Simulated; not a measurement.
## 1T-SbSBr monolayer: gap against applied field, fitted and tested on a withheld row

System: 1T-SbSBr monolayer, 1 Br, 1 Sb and 1 S in the cell. Cell as run: a = 3.933, b = 3.933, c = 21.348 Å, angles 90.0, 90.0, 120.0°, 3 atoms. From the study “1T-SbSBr monolayer in a perpendicular field”.

Method: plane-wave DFT, PBE-D3(BJ), built-in PAW; response to a field along the normal, atoms held. Semilocal functionals give gaps that are too small, and excitons are not included. The field series itself is without spin-orbit coupling.

The smaller of the gaps on the path and on the k-mesh, counted as 0 under 0.03 eV.

The table, with one value held back:

| applied field (V/Å) | gap (eV) |
| --- | --- |
| -0.3 | 1.4324 |
| -0.1 | ? |
| 0 | 1.4158 |
| 0.1 | 1.4100 |
| 0.5 | 1.3855 |

Q: Choose a law, fit it, and give the withheld gap (applied field = -0.1 V/Å).

**Law.** A field shifts band edges to first order where they sit on different layers and to second order through mixing, so the gap is fitted as a parabola in the field. In symbols, E_g = c0 + c1 F + c2 F², with gap in eV.

**Fit.** Least squares on 4 rows gives c0 = 1.4158, c1 = -0.057311 and c2 = -0.0065718.

| applied field (V/Å) | computed | fit | computed − fit |
| --- | --- | --- | --- |
| -0.3 | 1.4324 | 1.43240 | 0.00000 |
| 0 | 1.4158 | 1.41580 | 0.00000 |
| 0.1 | 1.4100 | 1.41000 | 0.00000 |
| 0.5 | 1.3855 | 1.38550 | 0.00000 |

The linear term is -0.0573 eV per V/Å and the quadratic one -0.00657 eV per (V/Å)².

**Prediction.** At applied field = -0.1 V/Å the law predicts 1.42147 eV. The computed value is 1.4214 eV, within one unit of its last digit of the prediction. The row lies between fitted rows, so this is an interpolation.

Measured cost of this study's runs, whether or not they are used above (PBE-D3(BJ), SbSBr, 3 atoms, k-mesh 12×12×1, cutoff 420 eV), all on 4 threads of Arm Neoverse V1, shared host:

| run | runs | wall time |
| --- | --- | --- |
| SCF, bands and DOS | 2 | 10 to 11 s each |
| SCF and bands | 3 | 5.9 to 6.5 s each |

[Hosts, paths, dates, database ids (printed as entryN), source tags and the programs' standing remarks are cut or masked in the printed files.]

[Maps of the electrostatic potential energy from the program leave out the sawtooth potential of an applied field or a dipole correction, so their vacuum need not be flat; planar profiles and work functions include it.]
